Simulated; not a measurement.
# What GeCl2 monolayer (1T) distorts into, part 2 of 2

Aim: this structure of GeCl2 monolayer (1T) is to be tested for unstable modes, and one is followed downhill.

DFT PBE, scalar-relativistic, plane waves, PAW; PAW set soft_1.

So far, highest frequency on the path or at a solved wavevector (cm⁻¹): step 2 (phonons on a q mesh) 247. Also lowest frequency on the path (cm⁻¹): step 2 -91.2.

**6. Relaxing from the distorted cell**

Starting from the lowest point found, all atoms and the cell are let go, so that strain and other modes of the same symmetry can join in.

input.yaml reads:

```yaml
crystal:
  lattice:
    - [5.9083059428, 3.4111620265, 0.0]
    - [1.0e-10, 6.822324053, 0.0]
    - [0.0, 0.0, 29.2]
  atoms:
    - { symbol: Ge, position: [-3.679e-07, 3.679e-07, 0.3458894801] }
    - { symbol: Ge, position: [0.3333333333, 0.3333333333, 0.3424658309] }
    - { symbol: Ge, position: [0.6666670345, 0.6666662988, 0.3390419492] }
    - { symbol: Cl, position: [0.0186183012, 0.2960984816, 0.3928477789] }
    - { symbol: Cl, position: [0.2960984815, 0.6852837042, 0.3928477647] }
    - { symbol: Cl, position: [0.6852859187, 1.0186164636, 0.3928477718] }
    - { symbol: Cl, position: [0.3705681852, 0.9813837249, 0.2920837422] }
    - { symbol: Cl, position: [0.6480496292, 0.3705681852, 0.292083728] }
    - { symbol: Cl, position: [-0.0186184897, 0.6480494407, 0.2920837351] }
  periodic: [true, true, false]
kpoints:
  mp_grid: { grid: [6, 6, 1] }
hamiltonian:
  xc: pbe
  pseudopotentials: { kind: paw, paw: { folder: soft_1 } }
scf:
  occupations: { method: fixed }
output:
  forces: true
  stress: true
  eigenvalues: true
  write_density: true
  write_potential: true
  elf: true
  volumetric_format: npy
relax:
  adjacent_minimum: "off"
  f_tol: 0.002
  max_steps: 120
  cell: { stress_2d_tol: 0.005 }
```

Command:

```
$ dft run input.yaml --threads 8 --pin off --max-ram 16384MiB --backend cpu --events-out ev --progress --plain --runs-dir out
```

Numbers of over 12 decimals in the logs are rounded to 6 here.

Log:

```text
[...]
Crystal: 9 atoms, lattice volume = 1177.005 Å³
Basis set: ecut = 420 eV, 23113 PW (Γ), exchange–correlation on 96×96×400 points (8 copies of the dense FFT grid, shifted against one another)
Bands: 51, of which v1, the nominal top of the filled ones, is band 42 counted from 1 (41 counted from 0)
Symmetry: 6 space group operations
[...]
k-points: 8 of 36
[...]
SCF iter   1: F=—  HF=-19370.187859 eV  |F-HF|=—  |Δ(HF+E_count)|=         —  Δρ=1.32e-2  dr2=4.30e0  ethr=3.10e-3  ⟨swp⟩=6.0  Hψ=1647  notcnv=0  defer=49
[...]
SCF iter  10: F=-19368.986396 eV  HF=-19368.986396 eV  |F-HF|=5.06e-10  |Δ(HF+E_count)|=   2.66e-9  Δρ=2.29e-7  dr2=1.20e-9  ethr=1.34e-11  ⟨swp⟩=8.2  Hψ=2809  notcnv=0
SCF 1 converged in 10 iterations: F = -19368.986396 eV  dr2 = 1.20e-9
[...]
relax step   1: F+E_penalty+E_count = -19368.98639576 eV  Δ(F+E_penalty+E_count) = +0.000e0 eV  max|allowed force component| = 1.513e-1 eV/Å  Δτ_max = 0.0000 Å  P = +0.616 N/m  Ω = 1177.005 Å³  fix = [c, alpha, beta]  reactions: c +0.000 N/m  (10 SCF iters, dr2 threshold 1.00e-7 eV, accepted)
Crystal: 9 atoms, lattice volume = 1193.985 Å³
Basis set: ecut = 420 eV, 23317 PW (Γ), exchange–correlation on 96×96×400 points (8 copies of the dense FFT grid, shifted against one another)
[...]
iter 1 solved again at ethr=7.70e-5 eV; its pass at ethr=3.10e-3 eV (dr2=6.47e-2 eV) is discarded
[...]
SCF iter   8: F=-19369.040402 eV  HF=-19369.040402 eV  |F-HF|=2.54e-9  |Δ(HF+E_count)|=   3.60e-8  Δρ=5.09e-7  dr2=2.09e-9  ethr=4.01e-11  ⟨swp⟩=8.8  Hψ=2994  notcnv=0
SCF 2 converged in 8 iterations: F = -19369.040402 eV  dr2 = 2.09e-9
[...]
relax step   2: F+E_penalty+E_count = -19369.04040204 eV  Δ(F+E_penalty+E_count) = -5.401e-2 eV  max|allowed force component| = 2.525e-1 eV/Å  Δτ_max = 0.1112 Å  P = -0.086 N/m  Ω = 1193.985 Å³  energy of the carried Pulay correction = -2.247e-4 eV  fix = [c, alpha, beta]  reactions: c -0.000 N/m  (8 SCF iters, dr2 threshold 9.00e-7 eV, accepted)
Crystal: 9 atoms, lattice volume = 1211.191 Å³
Basis set: ecut = 420 eV, 23707 PW (Γ), exchange–correlation on 96×96×400 points (8 copies of the dense FFT grid, shifted against one another)
[...]
SCF iter   8: F=-19369.067683 eV  HF=-19369.067683 eV  |F-HF|=4.22e-10  |Δ(HF+E_count)|=   5.30e-9  Δρ=2.60e-7  dr2=6.16e-10  ethr=6.49e-12  ⟨swp⟩=8.0  Hψ=2720  notcnv=0
SCF 3 converged in 8 iterations: F = -19369.067683 eV  dr2 = 6.16e-10
relax step   3: F+E_penalty+E_count = -19369.06768255 eV  Δ(F+E_penalty+E_count) = -2.728e-2 eV  max|allowed force component| = 2.283e-1 eV/Å  Δτ_max = 0.0527 Å  P = -0.048 N/m  Ω = 1211.191 Å³  energy of the carried Pulay correction = -4.492e-4 eV  fix = [c, alpha, beta]  reactions: c -0.000 N/m  (8 SCF iters, dr2 threshold 9.00e-7 eV, accepted)
[... from here on, the SCF cycles and remarks between the steps are left out ...]
relax step   4: F+E_penalty+E_count = -19369.09113809 eV  Δ(F+E_penalty+E_count) = -2.346e-2 eV  max|allowed force component| = 2.111e-1 eV/Å  Δτ_max = 0.0810 Å  P = -0.091 N/m  Ω = 1241.026 Å³  energy of the carried Pulay correction = -8.309e-4 eV  fix = [c, alpha, beta]  reactions: c -0.000 N/m  (6 SCF iters, dr2 threshold 9.00e-7 eV, accepted)
relax step   5: F+E_penalty+E_count = -19369.11401569 eV  Δ(F+E_penalty+E_count) = -2.288e-2 eV  max|allowed force component| = 5.967e-2 eV/Å  Δτ_max = 0.0631 Å  P = +0.047 N/m  Ω = 1245.940 Å³  energy of the carried Pulay correction = -8.929e-4 eV  fix = [c, alpha, beta]  reactions: c +0.000 N/m  (6 SCF iters, dr2 threshold 9.00e-7 eV, accepted)
relax step   6: F+E_penalty+E_count = -19369.12057099 eV  Δ(F+E_penalty+E_count) = -6.555e-3 eV  max|allowed force component| = 3.969e-2 eV/Å  Δτ_max = 0.0457 Å  P = +0.133 N/m  Ω = 1252.426 Å³  energy of the carried Pulay correction = -9.743e-4 eV  fix = [c, alpha, beta]  reactions: c +0.000 N/m  (8 SCF iters, dr2 threshold 2.23e-7 eV, accepted)
relax step   7: F+E_penalty+E_count = -19369.12148167 eV  Δ(F+E_penalty+E_count) = -9.107e-4 eV  max|allowed force component| = 1.008e-2 eV/Å  Δτ_max = 0.0223 Å  P = -0.073 N/m  Ω = 1261.707 Å³  energy of the carried Pulay correction = -1.090e-3 eV  fix = [c, alpha, beta]  reactions: c -0.000 N/m  (6 SCF iters, dr2 threshold 9.85e-8 eV, accepted)
relax step   8: F+E_penalty+E_count = -19369.12183682 eV  Δ(F+E_penalty+E_count) = -3.552e-4 eV  max|allowed force component| = 2.790e-2 eV/Å  Δτ_max = 0.0128 Å  P = -0.003 N/m  Ω = 1258.064 Å³  energy of the carried Pulay correction = -1.045e-3 eV  fix = [c, alpha, beta]  reactions: c -0.000 N/m  (6 SCF iters, dr2 threshold 7.97e-9 eV, accepted)
relax step   9: F+E_penalty+E_count = -19369.12201866 eV  Δ(F+E_penalty+E_count) = -1.818e-4 eV  max|allowed force component| = 3.637e-3 eV/Å  Δτ_max = 0.0069 Å  P = +0.006 N/m  Ω = 1258.354 Å³  energy of the carried Pulay correction = -1.048e-3 eV  fix = [c, alpha, beta]  reactions: c +0.000 N/m  (5 SCF iters, dr2 threshold 4.87e-8 eV, accepted)
relax step  10: F+E_penalty+E_count = -19369.12201955 eV  Δ(F+E_penalty+E_count) = -8.803e-7 eV  max|allowed force component| = 2.169e-4 eV/Å  Δτ_max = 0.0003 Å  P = +0.000 N/m  Ω = 1258.522 Å³  energy of the carried Pulay correction = -1.050e-3 eV  fix = [c, alpha, beta]  reactions: c +0.000 N/m  (5 SCF iters, dr2 threshold 8.27e-10 eV, accepted)
[...]
SCF iter   8: F=-19369.123373 eV  HF=-19369.123373 eV  |F-HF|=2.40e-9  |Δ(HF+E_count)|=  1.09e-11  Δρ=6.41e-9  dr2=4.51e-13  ethr=1.00e-12  ⟨swp⟩=19.9  Hψ=3131  notcnv=0
SCF 11 converged in 8 iterations: F = -19369.123373 eV  dr2 = 4.51e-13
relax step  11: F+E_penalty+E_count = -19369.12337276 eV  Δ(F+E_penalty+E_count) = -1.353e-3 eV  max|allowed force component| = 7.024e-4 eV/Å  Δτ_max = 0.0000 Å  P = +0.003 N/m  Ω = 1258.522 Å³  fix = [c, alpha, beta]  reactions: c +0.000 N/m  stress off target by 2.85e-3 N/m on what of the cell is left free  SCF on the basis re-selected at this cell (its energy is not comparable with the rows above)  (8 SCF iters)
basis re-selected at this cell: Δ(F+E_penalty+E_count) = -1.353e-3 eV, ΔP = +0.003 N/m vs the last step (what re-selecting the basis moved, of the pressure what is left beyond the Pulay correction that the steps carried, after the strain that the cell walked since its last selection, with what the two solves' SCF thresholds leave and, on support functions, any second-order correction that the steps lacked; it is no m [...]
WARN: The output density's exchange-correlation potential varies sharply where the density is thin. Do not read a vacuum level from v_tot or v_xc, or from such a field of the output density. On a cell that repeats whose density bears no net charge and no dipole along the vacuum's axis use v_es (v_loc + v_h of the components); under efield.dipole_correction with no amplitude use v_es + v_field, which holds any externa [...]
SCF converged after 8 iterations
Free energy (F): -19369.123373 eV
[...]
Internal energy: -19369.123373 eV  (E = F + TS)
E sigma→0 (E₀):  -19369.123373 eV
Fermi energy:    -7.142733 eV
[...]
--- Forces (eV/Å), atoms counted from 1 ---
  atom   1  Ge    -0.00000000    -0.00000000     0.00070237
  atom   2  Ge     0.00000000     0.00000000     0.00000000
  atom   3  Ge     0.00000000     0.00000000    -0.00070237
  atom   4  Cl     0.00001380    -0.00025609    -0.00046758
  atom   5  Cl    -0.00022868     0.00011610    -0.00046758
  atom   6  Cl     0.00021488     0.00013999    -0.00046758
  atom   7  Cl     0.00022868    -0.00011610     0.00046758
  atom   8  Cl    -0.00001380     0.00025609     0.00046758
  atom   9  Cl    -0.00021488    -0.00013999     0.00046758
  max |Σ_I F_I| component: 4.66e-18 eV/Å
--- 2D stress c σ (N/m, compression-positive) ---
        0.002853       0.000000      -0.000000
       -0.000000       0.002853      -0.000000
       -0.000000      -0.000000       0.000000
  P = ½ c Tr σ = 0.0029 N/m
--- Band table (eV; the first three rows and the last of 8) ---
  k-point 0: bands = [... 38 lower, -8.4285, -7.6431, -7.3458, -7.2600, -4.2101, -2.7857, -2.7857, -2.4835, ... 5 higher]
  k-point 1: bands = [... 38 lower, -8.3968, -7.4664, -7.3824, -7.2853, -3.9884, -2.8599, -2.7667, -2.5568, ... 5 higher]
  k-point 2: bands = [... 38 lower, -8.3543, -7.5101, -7.3466, -7.2113, -3.5621, -2.9481, -2.8407, -2.6860, ... 5 higher]
  k-point 7: bands = [... 38 lower, -8.4370, -7.4563, -7.4563, -7.1832, -3.4331, -3.1148, -3.1148, -2.4098, ... 5 higher]
--- Relaxed structure (10 steps of the walk, 10 accepted, 1 SCFs on fresh bases) ---
  F+E_penalty+E_count = -19369.12337276 eV   max|allowed force component| = 7.024e-4 eV/Å   (the final SCF, on the basis selected at the relaxed cell)
  cell:  # Å, volume = 1258.5222 Å³
    - [6.109481, 3.527311, 0]
    - [5.1702491940187304e-11, 7.054621, 0]
    - [0, 0, 29.2]
  atoms:
    - { symbol: Ge, position: [2.351135101521889e-17, 2.6435443224344503e-18, 0.346744] }
    - { symbol: Ge, position: [0.333333, 0.333333, 0.342466] }
    - { symbol: Ge, position: [0.666667, 0.666667, 0.338188] }
    - { symbol: Cl, position: [0.058531, 0.252587, 0.393083] }
    - { symbol: Cl, position: [0.252587, 0.688881, 0.393083] }
    - { symbol: Cl, position: [0.688881, 1.058531, 0.393083] }
    - { symbol: Cl, position: [0.414079, 0.977785, 0.291848] }
    - { symbol: Cl, position: [0.608135, 0.414079, 0.291848] }
    - { symbol: Cl, position: [-0.022215, 0.608135, 0.291848] }
```

Run time: 66 s. Hardware: 8 threads of Arm Neoverse V2, shared host; peak memory 2.8 GiB; 8.2 min of CPU time.

Relaxation path:

```tsv
step	energy less that of the first step (eV)	largest force component (eV/Å)	volume (Å³)
1	0.0000	0.1513	1177.00
2	-0.0540	0.2525	1193.98
3	-0.0813	0.2283	1211.19
4	-0.1047	0.2111	1241.03
5	-0.1276	0.0597	1245.94
6	-0.1342	0.0397	1252.43
7	-0.1351	0.0101	1261.71
8	-0.1354	0.0279	1258.06
9	-0.1356	0.0036	1258.35
10	-0.1356	0.0002	1258.52
11*	-0.1370	0.0007	1258.52
```

Relaxation steps marked * repeat the geometry before them on a plane-wave basis chosen anew for their cell, so energy and pressure can jump there.

Forces are held to the 6 operations that the run works with; a distortion that breaks them can't arise in this run.

```tsv
cell as run	before	after	change
a (Å)	6.822	7.055	+3.4 %
b (Å)	6.822	7.055	+3.4 %
```

The atoms that moved most (Å, along periodic axes as changes of fractional coordinates times the final cell, across vacuum about the mean position):

```tsv
atom	dx	dy	dz	length
Cl8	-0.244	0.166	-0.007	0.295
Cl6	0.022	0.294	0.007	0.295
Cl5	-0.266	-0.128	0.007	0.295
Cl4	0.244	-0.166	0.007	0.295
Cl9	-0.022	-0.294	-0.007	0.295
Cl7	0.266	0.128	-0.007	0.295
Ge1	0.000	0.000	0.025	0.025
Ge3	0.000	0.000	-0.025	0.025
```

Numbers from this step:

```yaml
gap_on_the_k_mesh: 2.933 eV
area_per_atom: 4.789 Å²
```

Electrostatic potential energy in the ac plane at fractional y = 0.000, with atoms of Ge and Cl within 0.2 Å of it. With pseudopotentials it is smooth inside the atoms' cores, unlike the true potential.

Ten even steps from '0' (-22 eV) to '9' (0 eV), each cell a mean:
```
99999999999999999999
99999999999999999999
99999999999999999999
99999999999999999999
99999999999999999999
99999999999999999999
99999999999999999999
99999999999999999999
99999999999999999999
99999999999999999999
99999999999999999999
99999999999999999999
99999999999999999999
99999999999997778999
56789999999830002676
00158899889987776300
45688731114899998764
99999853236999999999
99999999999999999999
99999999999999999999
99999999999999999999
99999999999999999999
99999999999999999999
99999999999999999999
```
Columns run along a (7.1 Å; values clipped at the 3rd and 97th percentile), rows up along c (29.2 Å). Atoms in or near the plane, at fractional coordinates: Ge at (0.00, 0.35), Cl at (0.41, 0.29).

Valence density in the ac plane at fractional y = 0.000, with atoms of Ge and Cl within 0.2 Å of it. It is the smooth field of the valence electrons, not physical close to the nuclei.

Values in units of 1e0 e/Å³, 13 rows by 16 columns, each cell a mean:
```
 0.0  0.0  0.0  0.0  0.0  0.0  0.0  0.0  0.0  0.0  0.0  0.0  0.0  0.0  0.0  0.0
 0.0  0.0  0.0  0.0  0.0  0.0  0.0  0.0  0.0  0.0  0.0  0.0  0.0  0.0  0.0  0.0
 0.0  0.0  0.0  0.0  0.0  0.0  0.0  0.0  0.0  0.0  0.0  0.0  0.0  0.0  0.0  0.0
 0.0  0.0  0.0  0.0  0.0  0.0  0.0  0.0  0.0  0.0  0.0  0.0  0.0  0.0  0.0  0.0
 0.0  0.0  0.0  0.0  0.0  0.0  0.0  0.0  0.0  0.0  0.0  0.0  0.0  0.0  0.0  0.0
 0.0  0.0  0.0  0.0  0.0  0.0  0.0  0.0  0.0  0.0  0.0  0.0  0.0  0.0  0.0  0.0
 0.0  0.0  0.0  0.0  0.0  0.0  0.0  0.0  0.0  0.0  0.0  0.0  0.0  0.0  0.0  0.0
 0.0  0.0  0.0  0.0  0.0  0.0  0.0  0.0  0.0  0.2  0.7  0.9  0.8  0.4  0.1  0.1
10.0  1.6  0.2  0.1  0.1  0.3  0.4  0.4  0.2  0.1  0.3  0.4  0.4  0.3  0.6  5.5
 0.0  0.0  0.0  0.1  0.3  0.8  0.8  0.9  0.5  0.1  0.0  0.0  0.0  0.0  0.0  0.0
 0.0  0.0  0.0  0.0  0.0  0.0  0.0  0.0  0.0  0.0  0.0  0.0  0.0  0.0  0.0  0.0
 0.0  0.0  0.0  0.0  0.0  0.0  0.0  0.0  0.0  0.0  0.0  0.0  0.0  0.0  0.0  0.0
 0.0  0.0  0.0  0.0  0.0  0.0  0.0  0.0  0.0  0.0  0.0  0.0  0.0  0.0  0.0  0.0
```
Columns run along a (7.1 Å), rows up along c (29.2 Å). Atoms in or near the plane, at fractional coordinates: Ge at (0.00, 0.35), Cl at (0.41, 0.29).

ELF in the ac plane at fractional y = 0.000, with atoms of Ge and Cl within 0.2 Å of it. It is the smooth field of the valence electrons, not physical close to the nuclei.

Ten even steps from '_' (0.00) to '@' (0.86), each cell a mean:
```
________________________________________
________________________________________
________________________________________
________________________________________
________________________________________
________________________________________
________________________________________
________________________________________
________________________________________
________________________________________
________________________________________
________________________________________
____________________________....________
____________________..==**##%%%%**==..__
............________--%%@@@@%%@@@@##--..
====++--..__..::::....::==++**++==++==--
%%##++::--%%@@%%##%%%%**--______..++##%%
..____..++%%@@@@@@@@@@##==____________..
__________..::------::..________________
________________________________________
________________________________________
________________________________________
________________________________________
________________________________________
```
Columns run along a (7.1 Å), rows up along c (29.2 Å). Atoms in or near the plane, at fractional coordinates: Ge at (0.00, 0.35), Cl at (0.41, 0.29).

The distorted start has space group P-3; the relaxation ends in P-3.

**7. The new phase in its own primitive cell**

The relaxed structure is symmetrised, reduced to its primitive cell and relaxed tightly, as its phonons need.

input.yaml reads:

```yaml
crystal:
  lattice:
    - [6.1094811315, 3.5273105758, 0.0]
    - [1.0e-10, 7.0546211517, 0.0]
    - [0.0, 0.0, 29.2]
  atoms:
    - { symbol: Ge, position: [0.0, 0.0, 0.3467438309] }
    - { symbol: Ge, position: [0.3333333333, 0.3333333333, 0.3424657534] }
    - { symbol: Ge, position: [0.6666666667, 0.6666666667, 0.338187676] }
    - { symbol: Cl, position: [0.0585313681, 0.2525874256, 0.3930831257] }
    - { symbol: Cl, position: [0.2525874256, 0.6888812064, 0.3930831257] }
    - { symbol: Cl, position: [0.6888812064, 1.0585313681, 0.3930831257] }
    - { symbol: Cl, position: [0.4140792411, 0.9777854603, 0.2918483812] }
    - { symbol: Cl, position: [0.6081352986, 0.4140792411, 0.2918483812] }
    - { symbol: Cl, position: [-0.0222145397, 0.6081352986, 0.2918483812] }
  periodic: [true, true, false]
kpoints:
  mp_grid: { grid: [6, 6, 1] }
hamiltonian:
  xc: pbe
  pseudopotentials: { kind: paw, paw: { folder: soft_1 } }
scf:
  occupations: { method: fixed }
output:
  forces: true
  stress: true
  eigenvalues: true
relax:
  adjacent_minimum: "off"
  f_tol: 0.001
  max_steps: 60
  cell: { stress_2d_tol: 0.002 }
```

Log:

```text
[...]
Crystal: 9 atoms, lattice volume = 1258.522 Å³
Basis set: ecut = 420 eV, 24643 PW (Γ), exchange–correlation on 96×96×400 points (8 copies of the dense FFT grid, shifted against one another)
Bands: 51, of which v1, the nominal top of the filled ones, is band 42 counted from 1 (41 counted from 0)
Symmetry: 6 space group operations
[...]
k-points: 8 of 36
[...]
- { symbol: Ge, position: [0.333333, 0.333333, 0.342466] }
    - { symbol: Ge, position: [0.666667, 0.666667, 0.338199] }
    - { symbol: Cl, position: [0.058562, 0.252532, 0.393066] }
    - { symbol: Cl, position: [0.252532, 0.688906, 0.393066] }
    - { symbol: Cl, position: [0.688906, 1.058562, 0.393066] }
    - { symbol: Cl, position: [0.414135, 0.977760, 0.291866] }
    - { symbol: Cl, position: [0.608105, 0.414135, 0.291866] }
    - { symbol: Cl, position: [-0.022240, 0.608105, 0.291866] }
[key lines of the parts left out:]
SCF converged after 9 iterations
Free energy (F): -19369.123375 eV
Fermi energy:    -7.143200 eV
P = ½ c Tr σ = 0.0007 N/m
```

Elapsed: 25 s, on 8 threads; peak memory 2.8 GiB; 3 min of CPU time.

Little changed from the start: no atom moved by 0.005 Å and no cell edge by 0.1 %.

Numbers from this step:

```
gap on the k-mesh  : 2.932 eV
direct gap on mesh : 3.049 eV
area per atom      : 4.79 Å²
```

The largest force component left is 0.17 meV/Å, within the tolerances set.

**8. Summary of results**

```yaml
unstable_mode_of_the_parent: q = (0.333, 0.333, 0), 86i cm⁻¹
depth_at_the_lowest_point_sampled: 10.3 meV/atom
largest_atomic_shift_at_that_point: 0.22 Å
space_group_reached_within_0p01_a: P-3
energy_gained_over_the_parent_first_relaxation_on_the_mesh_of_the_frozen_mode: 25.5 meV/atom
area_per_atom_phase_reached: 4.79 Å²
gap_on_the_k_mesh_phase_reached: 2.93 eV
```

Along this mode the structure falls into P-3, 25.5 meV/atom below the parent. At the parent's cell the well is 10.29 meV/atom deep on the steps tried, with its lowest point at a shift of 0.22 Å. Relaxing atoms and cell changes the gain by +15.22 meV/atom against the lowest step (energies at zero smearing). The modes of the phase reached were not computed on this path. Of the 2 patterns followed to their end from this parent, this one reaches the lowest energy. Each path keeps the symmetry of its pattern, so a lower phase may lie along a pattern not tried. In a sheet or slab the interpolated bending branch near Γ is rough, since the rotational sum rule isn't imposed. The starting cell was built on a prototype and not taken from a measurement.

[Logs are printed without paths, hosts, clocks, repeated set-up lines and the standing remarks that a program may print on its own settings, such as how far it seeks lower states.]

[Hosts, paths, dates, database ids (printed as entryN), source tags and the programs' standing remarks are cut or masked in the printed files.]
